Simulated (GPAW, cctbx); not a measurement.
## How far are the atoms of LiCu2SnH6 from free atoms?

Question: by how much does bonding change the X-ray structure factors of LiCu2SnH6, and what does a routine refinement make of it?

The cell comes from substitution in a known structure type and wasn't matched to any measured phase. All numbers below are calculated.

### 1. Relax the structure

The density hangs on the geometry, so cell and atoms are relaxed first, with the symmetry held. The cutoff is set higher than for the density because stress converges slowly with plane waves.

Settings: GPAW 26.7.0, PBE, 670 eV, 5×5×5 k-points, Fermi–Dirac width 0.1 eV, BFGS to 0.03 eV/Å.

```text
cell
1.0
     0.000000000    3.276000000    3.276000000
     3.276000000    0.000000000    3.276000000
     3.276000000    3.276000000    0.000000000
Sn Cu Li H
1 2 1 6
Direct
0.000000000 0.000000000 0.000000000
0.750000000 0.750000000 0.750000000
0.250000000 0.250000000 0.250000000
0.500000000 0.500000000 0.500000000
0.770300000 0.229700000 0.229700000
0.229700000 0.229700000 0.770300000
0.770300000 0.770300000 0.229700000
0.770300000 0.229700000 0.770300000
0.229700000 0.770300000 0.229700000
0.229700000 0.770300000 0.770300000
```

```console
$ OMP_NUM_THREADS=1 mpirun -n 4 gpaw python run.py > gpaw.log
```

```text
BFGS:    0      -19.857760        6.766941
BFGS:    1      -23.109980        3.609695
BFGS:    2      -24.897865        1.389416
BFGS:    3      -25.137918        1.199566
...
BFGS:   11      -26.927418        0.268539
BFGS:   12      -26.950820        0.053752
BFGS:   13      -26.951322        0.012856
cell  5.2499 5.2499 5.2499  60.00 60.00 60.00
volume 102.317 A^3, largest force 0.011 eV/A, largest stress 0.17 GPa
```

The cell moved far, while the k-mesh and basis were chosen for the start, so the final shape may be somewhat biased.

After 13 steps the volume has changed by +45.5 % and the energy by -7.094 eV; the largest stress left is 0.17 GPa. It took 1.9 min on 4 cores of Arm Neoverse V1 (shared host), peak memory 1.1 GiB.

Relaxed structure: Fm-3m (no. 225), a = 7.4245 Å, b = 7.4245 Å, c = 7.4245 Å, α = 90.00°, β = 90.00°, γ = 90.00°.

| atom | mult. | x | y | z |
| --- | --- | --- | --- | --- |
| Sn1 | 4 | 0 | 0 | 0 |
| Cu1 | 8 | 1/4 | 1/4 | 3/4 |
| Li1 | 4 | 1/2 | 0 | 0 |
| H1 | 24 | 0.2543 | 0 | 0 |

### 2. Density and charge transfer

X-rays see the whole electron density, so the PAW density is rebuilt with its core regions. Subtracting spherical free atoms from the same code cancels the cores and leaves the deformation density Δρ, the part due to bonding.

Settings: PBE, 550 eV, 6×6×6 k-points, Fermi–Dirac width 0.1 eV; primitive cell of 10 atoms.

```console
$ OMP_NUM_THREADS=1 mpirun -n 4 gpaw python run.py > gpaw.log
```

```text
|iter:   1|       0s |  -30.767252 | +0.26 |       |
|iter:   2|       1s |  -28.908943 | -1.22 | -0.90 |
|iter:   3|       2s |  -28.006867 | -1.64 | -1.05 |
...
|iter:  11|      10s |  -26.888414c| -5.56 | -3.57 |
|iter:  12|      11s |  -26.888413c| -7.30 | -4.27c|
|iter:  13|      12s |  -26.888414c| -7.49c| -4.48c|
```

```text
grid (60, 60, 60)  electrons 117.000  moved by bonding 1.252 e
deformation density beyond 0.5 A of the nuclei: max 0.170, min -0.081 e/A^3
atom        x       y       z   Voronoi charge  moment
Sn1    0.0000  0.0000  0.0000      0.287       0.00
Cu2    0.7500  0.7500  0.7500      0.313       0.00
Cu3    0.2500  0.2500  0.2500      0.313       0.00
Li4    0.5000  0.5000  0.5000      0.015       0.00
H 5    0.7457  0.2543  0.2543     -0.155       0.00
H 6    0.2543  0.2543  0.7457     -0.155       0.00
H 7    0.7457  0.7457  0.2543     -0.155       0.00
H 8    0.7457  0.2543  0.7457     -0.155       0.00
H 9    0.2543  0.7457  0.2543     -0.155       0.00
H 10   0.2543  0.7457  0.7457     -0.155       0.00
mean inner potential of superposed free atoms 13.691 V
total magnetic moment 0.000 muB
```

Deformation density in a plane through the shortest contact of the Li atom at the origin, in 0.01 e/Å³ (clipped at ±99); x from -1.6 to 3.4 Å, y from 2.4 down to -2.4 Å:

```text
 -1  -1  -1   4  11  15   8   1  -1  -1  -1  -1   0   0   2   5
 -1  -1   1   6   .   .   .   3   0  -1  -1  -1  -1   1   4   .
 -1  -1   1   4   .   .   9   2   0  -1  -1  -1  -1   0   5   .
  0   0   0   1   4   4   3   1   0   0   0  -1  -1  -1   1   8
  2   1   0   0   0   1   0   0   0   1   2   2   0  -3  -6  -5
  9   3   1   0   0   .   0   0   2   5   .  13   7  -2  -5   0
  .   6   1   0   .   .   .   0   3   .   .   .  14   0   0   .
  9   3   1   0   0   .   0   0   2   5   .  13   7  -2  -5   0
  2   1   0   0   0   1   0   0   0   1   2   2   0  -3  -6  -5
  0   0   0   1   4   4   3   1   0   0   0  -1  -1  -1   1   7
 -1  -1   1   4   .   .   9   2   0  -1  -1  -1  -1   0   5   .
 -1  -1   1   6   .   .   .   3   0  -1  -1  -1  -1   1   5   .
 -1  -1  -1   4  11  15   8   1  -1  -1  -1  -1   0   0   2   5
```

Atoms in or within 0.15 Å of the plane: Li (0.0, 0.0), H (1.8, 0.0), H (0.0, 1.8), H (0.0, -1.8) Å. Dots mark points within about 0.45 Å of a nucleus; large values next to them are atomic features.

H gains most (-0.15 e) and Cu loses most (+0.31 e); H is the most electronegative element, but the order of the others doesn't follow electronegativity. Such charges fall far short of formal ones, since overlapping free atoms already put density on their neighbours. Along the shortest contact from the Li atom at the map's origin, Li–H at 1.82 Å, Δρ is +0.01 e/Å³ at the midpoint; the highest value on the line, +0.07, lies at the edge of the range, 0.5 Å from H, and is an atomic rather than a bond feature: little sits at the middle, as in a polar contact, whose build-up shifts to the more electronegative atom. At the midpoints of other shortest contacts it is 0.00 (Sn–H, 1.89 Å), 0.00 (H–H, 2.58 Å), -0.01 (Cu–H, 2.62 Å) and -0.03 (Sn–Cu, 3.21 Å) e/Å³. Point values carry grid noise of about 0.01 e/Å³. The run needed 13 iterations, 20 s.

### 3. From the density to structure factors

The Fourier components of Δρ, added to those of the free atoms, give the static X-ray structure factors; the Mott–Bethe relation turns them into the Fourier components V of the potential that fast electrons feel.

```text
static structure factors of the conventional cell: F in electrons, V (Mott-Bethe) in volts
   h  k  l      d  |F| table  |F| free   |F| DFT   change   |V| free  |V| DFT  change %
   1  1  1  4.2865   172.556   172.699   171.955   -0.744     3.015    3.168      5.1
   0  2  0  3.7123    16.272    16.469    14.279   -2.190     0.692    0.354    -48.9
   0  2  2  2.6250   356.893   356.798   354.715   -2.083     6.114    6.274      2.6
   1  3  1  2.2386   149.179   149.140   149.083   -0.057     2.193    2.196      0.1
   2  2  2  2.1433    29.753    25.452    28.654    3.202     0.952    0.788    -17.3
   0  4  0  1.8561   329.256   325.055   327.873    2.818     5.514    5.405     -2.0
   1  3  3  1.7033   134.766   134.595   134.378   -0.217     1.770    1.778      0.4
   0  4  2  1.6602    11.078    10.963    10.129   -0.834     0.033    0.059     77.8
   2  4  2  1.5155   287.194   286.957   286.553   -0.404     3.833    3.844      0.3
   3  3  3  1.4288   124.156   123.933   123.543   -0.390     1.510    1.518      0.6
   1  5  1  1.4288   123.295   123.374   124.000    0.626     1.443    1.429     -1.0
   0  4  4  1.3125   270.525   268.143   269.438    1.295     3.854    3.829     -0.6
   1  5  3  1.2550   115.125   115.161   115.386    0.225     1.273    1.269     -0.3
   2  4  4  1.2374     5.214     5.510     5.344   -0.166     0.113    0.116      2.5
```

The largest X-ray change is +3.20 e on 222, 12.6 % of |F|. For electrons V goes as (Z − F)/g², so a change of F counts against Z − F, which is small at low angle and wherever the atoms' terms cancel: |V| of 020 moves by -48.9 % (0.69 to 0.35 V) against -13.3 % in |F|. The last three rows still change by up to 1.29 e; the table stops while the angles are still low. The tabulated Hartree–Fock atoms differ from the free DFT atoms by up to 4.30 e, so the choice of reference atom matters too.

### 4. Refining ordinary atoms against data with bonding

Routine crystallography fits spherical atoms. To see the bias, intensities are simulated from tabulated atoms plus the DFT change ΔF, so that bonding alone can misfit (4692 reflections of the full sphere, merged to the counts below, to 0.45 Å, 1.5 % proportional noise plus counting noise, assumed isotropic U as listed, Δρ smeared by the mean U) and refined with cctbx over different ranges.

| range | data | R1 | GooF | U Sn1 (true 0.0061) | U Cu1 (true 0.0075) | U Li1 (true 0.0129) | U H1 (true 0.0225) | largest shift (Å) | Δρ max, min (e/Å³) |
| --- | --- | --- | --- | --- | --- | --- | --- | --- | --- |
| all data | 157 | 0.0036 | 1.41 | 0.0061 | 0.0075 | 0.0128 | 0.0069 | 0.0137 | 0.17, -0.19 |
| low resolution, d > 0.84 | 34 | 0.0048 | 2.35 | 0.0061 | 0.0075 | 0.0129 | 0.0012 | 0.0134 | 0.09, -0.09 |
| high order, d < 0.75 | 116 | 0.0029 | 0.99 | 0.0061 | 0.0075 | 0.0128 | 0.0169 | 0.0383 | 0.08, -0.13 |
| occupancies free, d > 0.7 | 52 | 0.0025 | 1.03 | 0.0062 | 0.0075 | 0.0142 | 0.0233 | 0.0098 | 0.08, -0.09 |

With all data GooF is 1.41, so the misfit of spherical atoms stands above the noise; the top residual peak lies 0.08 Å from H and 1.81 Å from Sn, on the atom. U of H1 is off by -95 % at low resolution and by -25 % from high-order data, where mostly the cores scatter (GooF 0.99). H1 is displaced by 0.013 Å at low resolution. With Sn1 held at 1 and the scale free, the other occupancies refine to Cu1 0.999(0.001), Li1 1.019(0.024) and H1 1.302(0.031), on sites that are all full: they absorb part of the misfit, and only ratios to the fixed site mean anything.

### 5. Answer

Bonding moves 1.25 e in the primitive cell of LiCu2SnH6 and changes the structure factors of the conventional cell in the table above by at most 3.20 e (222, 12.6 %), and among reflections above 2 % of the strongest by up to 13.3 % (020). The shortest bond, Li–H, has Δρ = +0.01 e/Å³ at its midpoint, low for a shared bond; with the charge transfer this is a polar contact. With all data GooF is 1.41, so the misfit of spherical atoms stands above the noise. Limits: static density, frozen cores, no spin–orbit coupling.

[Outputs are excerpts: Python notices, other lines and further rows are left out; steps that failed or that the build refused (PBEsol, TPSS) are not shown.]

[Logs are printed without paths, hosts, clocks, repeated set-up lines and the standing remarks that a program may print on its own settings, such as how far it seeks lower states.]
